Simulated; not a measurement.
# 3-layer 1T-IrS2 (AA) in a perpendicular field, part 3 of 4

Wanted: the out-of-plane response of the 3-layer 1T-IrS2 (AA). A positive field points along +c.

Plane-wave DFT, PBEsol-D3(BJ), built-in PAW.

So far. Step 7 (Atoms held, field 0.2 V/Å): The dipole is 0.158 e·Å. Step 8 (Single point, field 0.3 V/Å): The dipole is 0.237 e·Å.

## Step 9: Response, atoms held

This step: plane-wave DFT, PBEsol-D3(BJ), built-in PAW; response to a field along the normal, atoms held.

The dipoles give the slope, and the difference of two potentials shows where the field is screened.

Numbers from this step:

* equivalent conductor thickness p/(ε₀AE): 13.69 Å
* distance between the outer atoms: 11.57 Å

Dipole of the cell against applied field:

```
applied field (V/Å)  dipole of the cell (e·Å)
             -0.050                   -0.0395
              0.000                         0
              0.050                    0.0395
              0.100                    0.0790
              0.200                     0.158
              0.300                     0.237
```

Local field over the applied field, running mean. From the potentials at -0.05 and 0.05 V/Å; running mean over 2.5 Å. Table of local field over applied field by z:

```
z (Å)  local field over applied field
    5                           0.997
    6                           0.971
    7                           0.819
    8                           0.486
    9                           0.162
   10                          0.0288
   11                        -0.00231
   12                        -0.00799
   13                        -0.00718
   14                        -0.00275
   15                         -6.3e-4
   16                        -0.00394
   17                        -0.00964
   18                        -0.00674
   19                         0.00522
   20                          0.0588
   21                           0.288
   22                           0.637
   23                           0.913
   24                           0.989
   25                           0.999
```

The induced electron density oscillates, so the rows of the table below give means over windows of 1 Å about each position, cut where the curve ends. Its maxima inside the range that stand out by 2 % of the span (Å: e/Å³ per V/Å): 8.1: 0.00379, 9.3: 0.00104, 10.2: 6.1e-4, 11.4: 2.8e-4, 16.1: 1.3e-4, 18.9: 3.1e-4, 19.7: 3.4e-4, 20.7: -2.8e-4. Its minima: 8.9: 2.8e-4, 9.9: -3.4e-4, 10.6: -3.1e-4, 13.5: -1.3e-4, 18.2: -2.8e-4, 19.4: -6.1e-4, 20.3: -0.00104, 21.4: -0.00379.

Electrons, planar mean, per unit field. The induced electron density by z; means over each step:

```
z (Å)  induced electron density (e/Å³ per V/Å)
    5                                   1.7e-5
    6                                   1.5e-4
    7                                  0.00113
    8                                  0.00322
    9                                   8.6e-4
   10                                   1.7e-4
   11                                   4.0e-5
   12                                  -1.9e-5
   13                                  -3.1e-5
   14                                  -5.8e-6
   15                                  -2.0e-5
   16                                   5.6e-5
   17                                   4.1e-5
   18                                  -1.2e-4
   19                                  -5.4e-5
   20                                  -4.2e-4
   21                                 -0.00189
   22                                 -0.00257
   23                                  -5.0e-4
   24                                  -6.0e-5
   25                                  -6.9e-6
```

By hand: between -0.05 and 0.05 V/Å the dipole changes by 0.07904 e·Å, a slope of 0.7904 e·Å²/V. A perfect conductor of thickness t has p = ε₀AEt, so t = 180.95 × 0.7904 / 10.450 = 13.69 Å (e/ε₀ = 180.95 V·Å, A in Å²).

The induced dipole is that of a conductor 13.69 Å thick.

## Step 10: Field on, atoms free, field 0.1 V/Å

This step: plane-wave DFT, PBEsol-D3(BJ), built-in PAW.

Now the atoms may follow the field. A weak field makes forces of meV/Å to tens of meV/Å, so the force tolerance is set well below the usual one.

File input.yaml:

```yaml
crystal:
  lattice:
    - [3.4736942826, 0.0, 0.0]
    - [-1.7368471413, 3.0083074937, 0.0]
    - [0.0, 0.0, 29.5681520695]
  atoms:
    - { symbol: S, position: [0.6666666667, 0.3333333333, 0.3043815514] }
    - { symbol: Ir, position: [0.0, 0.0, 0.3448055951] }
    - { symbol: S, position: [0.3333333333, 0.6666666667, 0.386760592] }
    - { symbol: S, position: [0.6666666667, 0.3333333333, 0.4590448288] }
    - { symbol: Ir, position: [0.0, 0.0, 0.5] }
    - { symbol: S, position: [0.3333333333, 0.6666666667, 0.5409551712] }
    - { symbol: S, position: [0.6666666667, 0.3333333333, 0.613239408] }
    - { symbol: Ir, position: [0.0, 0.0, 0.6551944049] }
    - { symbol: S, position: [0.3333333333, 0.6666666667, 0.6956184486] }
kpoints:
  mp_grid: { grid: [12, 12, 1] }
hamiltonian:
  xc: pbesol
  dispersion: d3bj
scf:
  occupations: { method: fermi_dirac, width: 0.02585 }
  convergence: { dr2_threshold: 1.0e-10 }
efield:
  axis: 3
  dipole_correction: true
  ramp_position: 0.9577
  ramp_width: 0.0846
  amplitude: 0.1
relax:
  f_tol: 0.001
  max_steps: 60
output:
  write_potential: true
  write_density: true
  volumetric_format: npy
```

Started as:

```bash
$ dft run input.yaml --threads 4 --pin off --max-ram 12288MiB --backend cpu --events-out ev --progress --plain --runs-dir out
```

Numbers of over 12 decimals in the logs are rounded to 6 here.

The program printed:

```text
[...]
Crystal: 9 atoms, lattice volume = 308.985 Å³
Basis set: ecut = 420 eV, 6033 PW (Γ), exchange–correlation on 48×48×400 points (8 copies of the dense FFT grid, shifted against one another)
Bands: 53, of which v1, the nominal top of the filled ones, is band 44 counted from 1 (43 counted from 0)
Symmetry: 6 space group operations
k-points: 19 of 144 (time reversal used)
[...]
SCF iter  12: F=-40712.267641 eV  HF=-40712.267641 eV  |F-HF|=7.28e-10  |Δ(HF+E_count)|=   4.96e-9  Δρ=9.52e-8  dr2=4.27e-11  ethr=1.00e-12  p=0.079 e·Å  D=4.63e-2 V/Å  ΔV_dip=-1.37 eV  dr2_dipole=1.25e-12  V_vac-E_F(+/−)=6.32/5.05 eV  ⟨swp⟩=8.0  Hψ=6139  notcnv=0
SCF 1 converged in 12 iterations: F = -40712.267641 eV  dr2 = 4.27e-11
[...]
relax step   1: F+E_penalty+E_count = -40712.26764077 eV  Δ(F+E_penalty+E_count) = +0.000e0 eV  max|allowed force component| = 2.146e-2 eV/Å  Δτ_max = 0.0000 Å  (12 SCF iters, accepted)
[...]
SCF iter   8: F=-40712.267678 eV  HF=-40712.267678 eV  |F-HF|=4.37e-11  |Δ(HF+E_count)|=  4.29e-10  Δρ=4.28e-8  dr2=1.01e-11  ethr=1.00e-12  p=0.079 e·Å  D=4.64e-2 V/Å  ΔV_dip=-1.37 eV  dr2_dipole=2.84e-13  V_vac-E_F(+/−)=6.32/5.05 eV  ⟨swp⟩=6.7  Hψ=5591  notcnv=0
SCF 2 converged in 8 iterations: F = -40712.267678 eV  dr2 = 1.01e-11
relax step   2: F+E_penalty+E_count = -40712.26767809 eV  Δ(F+E_penalty+E_count) = -3.732e-5 eV  max|allowed force component| = 1.393e-2 eV/Å  Δτ_max = 0.0029 Å  (8 SCF iters, accepted)
SCF iter   1: F=—  HF=-40712.267820 eV  |F-HF|=—  |Δ(HF+E_count)|=         —  Δρ=9.07e-5  dr2=4.24e-4  ethr=2.57e-7  p=0.079 e·Å  D=4.64e-2 V/Å  ΔV_dip=-1.37 eV  dr2_dipole=2.57e-4  V_vac-E_F(+/−)=6.32/5.05 eV  ⟨swp⟩=2.2  Hψ=1727  notcnv=0  defer=37
[...]
SCF iter   7: F=-40712.267691 eV  HF=-40712.267691 eV  |F-HF|=1.29e-9  |Δ(HF+E_count)|=  3.35e-10  Δρ=8.96e-8  dr2=4.74e-11  ethr=1.00e-12  p=0.080 e·Å  D=4.66e-2 V/Å  ΔV_dip=-1.38 eV  dr2_dipole=1.51e-13  V_vac-E_F(+/−)=6.32/5.05 eV  ⟨swp⟩=6.1  Hψ=6150  notcnv=0
SCF 3 converged in 7 iterations: F = -40712.267691 eV  dr2 = 4.74e-11
relax step   3: F+E_penalty+E_count = -40712.26769116 eV  Δ(F+E_penalty+E_count) = -1.307e-5 eV  max|allowed force component| = 5.938e-3 eV/Å  Δτ_max = 0.0008 Å  (7 SCF iters, accepted)
SCF iter   1: F=—  HF=-40712.267821 eV  |F-HF|=—  |Δ(HF+E_count)|=         —  Δρ=8.42e-5  dr2=4.02e-4  ethr=4.59e-6  p=0.080 e·Å  D=4.66e-2 V/Å  ΔV_dip=-1.38 eV  dr2_dipole=2.46e-4  V_vac-E_F(+/−)=6.32/5.05 eV  ⟨swp⟩=1.0  Hψ=1311  notcnv=0  defer=37
[...]
SCF iter   7: F=-40712.267696 eV  HF=-40712.267696 eV  |F-HF|=1.05e-9  |Δ(HF+E_count)|=  3.49e-10  Δρ=9.05e-8  dr2=3.76e-11  ethr=1.00e-12  p=0.080 e·Å  D=4.67e-2 V/Å  ΔV_dip=-1.38 eV  dr2_dipole=1.68e-13  V_vac-E_F(+/−)=6.31/5.06 eV  ⟨swp⟩=6.0  Hψ=6186  notcnv=0
SCF 4 converged in 7 iterations: F = -40712.267696 eV  dr2 = 3.76e-11
relax step   4: F+E_penalty+E_count = -40712.26769612 eV  Δ(F+E_penalty+E_count) = -4.960e-6 eV  max|allowed force component| = 4.799e-4 eV/Å  Δτ_max = 0.0006 Å  (7 SCF iters, accepted)
[...]
the band table was solved once a step of the walk had ended and its energy, with any forces and stress, was formed, with the checks that follow a solve (5513 applications of the Hamiltonian). They found nothing against the state; the energy, forces and stress were not computed again (output.eigenvalues in the input reference)
SCF converged after 7 iterations
Free energy (F): -40712.267696 eV
[...]
Internal energy: -40712.255761 eV  (E = F + TS)
E sigma→0 (E₀):  -40712.261729 eV
Entropy (-TS):   -0.011935 eV (-1.326 meV/atom)
Fermi energy:    2.913164 eV
Dipole field:    D = 0.046735 V/Å  (p = 0.079803 e·Å, saw-weighted, corrected)
Work function:   not extracted (applied field tilts the vacuum); planar V_es + V_field profile in the machine report
[...]
--- Forces (eV/Å), atoms counted from 1 ---
  atom   1  S      0.00000000     0.00000000    -0.00017291
  atom   2  Ir     0.00000000    -0.00000000    -0.00003817
  atom   3  S     -0.00000000     0.00000000     0.00006867
  atom   4  S      0.00000000     0.00000000    -0.00047982
  atom   5  Ir     0.00000000     0.00000000     0.00026358
  atom   6  S     -0.00000000     0.00000000    -0.00008705
  atom   7  S     -0.00000000     0.00000000     0.00027819
  atom   8  Ir     0.00000000     0.00000000    -0.00003402
  atom   9  S     -0.00000000    -0.00000000     0.00020239
  max |Σ_I F_I| component: 8.52e-7 eV/Å
--- Band table (eV; the first three rows and the last of 19) ---
  k-point 0: bands = [... 40 lower, 2.2998, 2.3705, 2.4134, 3.1407, 3.5920, 5.8983, 5.8983, 6.5068, ... 5 higher]
  k-point 1: bands = [... 40 lower, 2.4460, 2.5815, 2.8118, 3.5863, 3.6854, 5.5710, 5.7249, 6.0251, ... 5 higher]
  k-point 2: bands = [... 40 lower, 2.5302, 2.7029, 2.9908, 3.4715, 3.9524, 5.3657, 5.4393, 5.6105, ... 5 higher]
  k-point 18: bands = [... 40 lower, 2.3498, 2.5557, 2.5657, 2.8594, 2.8674, 5.2048, 5.2120, 5.7621, ... 5 higher]
--- Relaxed structure (4 steps of the walk, 4 accepted, 0 SCFs on fresh bases) ---
  F+E_penalty+E_count = -40712.26769612 eV   max|allowed force component| = 4.799e-4 eV/Å
  atoms:
    - { symbol: S, position: [0.666667, 0.333333, 0.304428] }
    - { symbol: Ir, position: [0, 0, 0.344885] }
    - { symbol: S, position: [0.333333, 0.666667, 0.386761] }
    - { symbol: S, position: [0.666667, 0.333333, 0.459043] }
    - { symbol: Ir, position: [0, 0, 0.500032] }
    - { symbol: S, position: [0.333333, 0.666667, 0.540967] }
    - { symbol: S, position: [0.666667, 0.333333, 0.613181] }
    - { symbol: Ir, position: [0, 0, 0.655198] }
    - { symbol: S, position: [0.333333, 0.666667, 0.695505] }
```

The job ended after 28 s (4 threads of Arm Neoverse V1, shared host; peak memory 0.77 GiB; 1.8 min of CPU time).

Hardly anything moved in the relaxation; the energy changed by under 0.2 meV an atom.

Numbers from this step:

```
energy at zero smearing : -40712.2617 eV
dipole along the normal : 0.07980 e·Å
```

The relaxation took 4 steps and lowered the energy by 5.5e-5 eV; the largest force on the free atoms ends at 4.8e-4 eV/Å.

The dipole is 0.0798 e·Å.

## Step 11: Field on, atoms free, field -0.1 V/Å

The opposite sign, again from the field-free geometry; the difference of the two cancels what relaxes without a field.

input.yaml: that of step 10 with these lines changed.

```diff
@@ -28,3 +28,3 @@
   ramp_width: 0.0846
-  amplitude: 0.1
+  amplitude: -0.1
 relax:
```

The program printed:

```text
[...]
Crystal: 9 atoms, lattice volume = 308.985 Å³
Basis set: ecut = 420 eV, 6033 PW (Γ), exchange–correlation on 48×48×400 points (8 copies of the dense FFT grid, shifted against one another)
Bands: 53, of which v1, the nominal top of the filled ones, is band 44 counted from 1 (43 counted from 0)
Symmetry: 6 space group operations
k-points: 19 of 144 (time reversal used)
[...]
- { symbol: Ir, position: [0, 0, 0.344802] }
    - { symbol: S, position: [0.333333, 0.666667, 0.386819] }
    - { symbol: S, position: [0.666667, 0.333333, 0.459033] }
    - { symbol: Ir, position: [0, 0, 0.499968] }
    - { symbol: S, position: [0.333333, 0.666667, 0.540957] }
    - { symbol: S, position: [0.666667, 0.333333, 0.613239] }
    - { symbol: Ir, position: [0, 0, 0.655115] }
    - { symbol: S, position: [0.333333, 0.666667, 0.695572] }
[key lines of the parts left out:]
SCF converged after 7 iterations
Free energy (F): -40712.267696 eV
Fermi energy:    2.913164 eV
Dipole field:    D = -0.046736 V/Å  (p = -0.079804 e·Å, saw-weighted, corrected)
```

Elapsed: 27 s, on 4 threads; peak memory 0.77 GiB; 1.8 min of CPU time.

No atom moved by 0.005 Å in the relaxation.

This step gave:

- dipole along the normal: -0.07980 e·Å

The relaxation took 4 steps and lowered the energy by 5.5e-5 eV; the largest force on the free atoms ends at 4.8e-4 eV/Å.

The dipole is -0.0798 e·Å.

## Step 12: Response, atoms relaxed

This step: plane-wave DFT, PBEsol-D3(BJ), built-in PAW; response to a field along the normal, atoms relaxed.

The same analysis on the two relaxed runs holds the ionic part too; their mesh is coarser, so small differences from the held value can come from that.

Numbers from this step:

| Item | Value |
| --- | --- |
| equivalent conductor thickness p/(ε₀AE) | 13.82 Å |
| distance between the outer atoms | 11.56 Å |

Table of dipole of the cell by applied field:

```
applied field (V/Å)  dipole of the cell (e·Å)
            -0.1000                   -0.0798
             0.1000                    0.0798
```

Local field over the applied field, running mean. From the potentials at -0.1 and 0.1 V/Å; running mean over 2.5 Å. Local field over applied field against z:

```
z (Å)  local field over applied field
  4.5                           0.999
  5.0                           0.997
  5.5                           0.989
  6.0                           0.969
  6.5                           0.911
  7.0                           0.768
  7.5                           0.639
  8.0                           0.557
  8.5                           0.435
  9.0                           0.147
  9.5                         -0.0404
 10.0                         -0.0263
 10.5                         -0.0672
 11.0                          -0.109
 11.5                          0.0155
 12.0                           0.143
 12.5                          0.0764
 13.0                          0.0412
 13.5                         -0.0385
 14.0                         -0.0888
 14.5                         -0.0610
 15.0                         -0.0533
 15.5                         -0.0928
 16.0                         -0.0447
 16.5                          0.0285
 17.0                          0.0679
 17.5                           0.144
 18.0                          0.0362
 18.5                         -0.0990
 19.0                         -0.0809
 19.5                         -0.0243
 20.0                         -0.0470
 20.5                           0.112
 21.0                           0.397
 21.5                           0.553
 22.0                           0.625
 22.5                           0.743
 23.0                           0.897
 23.5                           0.964
 24.0                           0.988
 24.5                           0.996
 25.0                           0.999
```

Electrons, planar mean, per unit field. The induced electron density by z:

```
z (Å)  induced electron density (e/Å³ per V/Å)
    5                                   1.5e-5
    6                                   1.4e-4
    7                                  0.00115
    8                                  0.00650
    9                                 -0.00277
   10                                  -0.0163
   11                                   0.0142
   12                                 -0.00310
   13                                 -0.00108
   14                                 -0.00939
   15                                   0.0115
   16                                  0.00288
   17                                  0.00210
   18                                 -0.00179
   19                                  -0.0239
   20                                   0.0224
   21                                 -0.00326
   22                                 -0.00347
   23                                  -4.6e-4
   24                                  -5.3e-5
   25                                  -5.3e-6
```

The induced dipole is that of a conductor 13.82 Å thick.

(Continued in part 4 of 4.)

[Logs are printed without paths, hosts, clocks, repeated set-up lines and the standing remarks that a program may print on its own settings, such as how far it seeks lower states.]

[Hosts, paths, dates, database ids (printed as entryN), source tags and the programs' standing remarks are cut or masked in the printed files.]

[Maps of the electrostatic potential energy from the program leave out the sawtooth potential of an applied field or a dipole correction, so their vacuum need not be flat; planar profiles and work functions include it.]
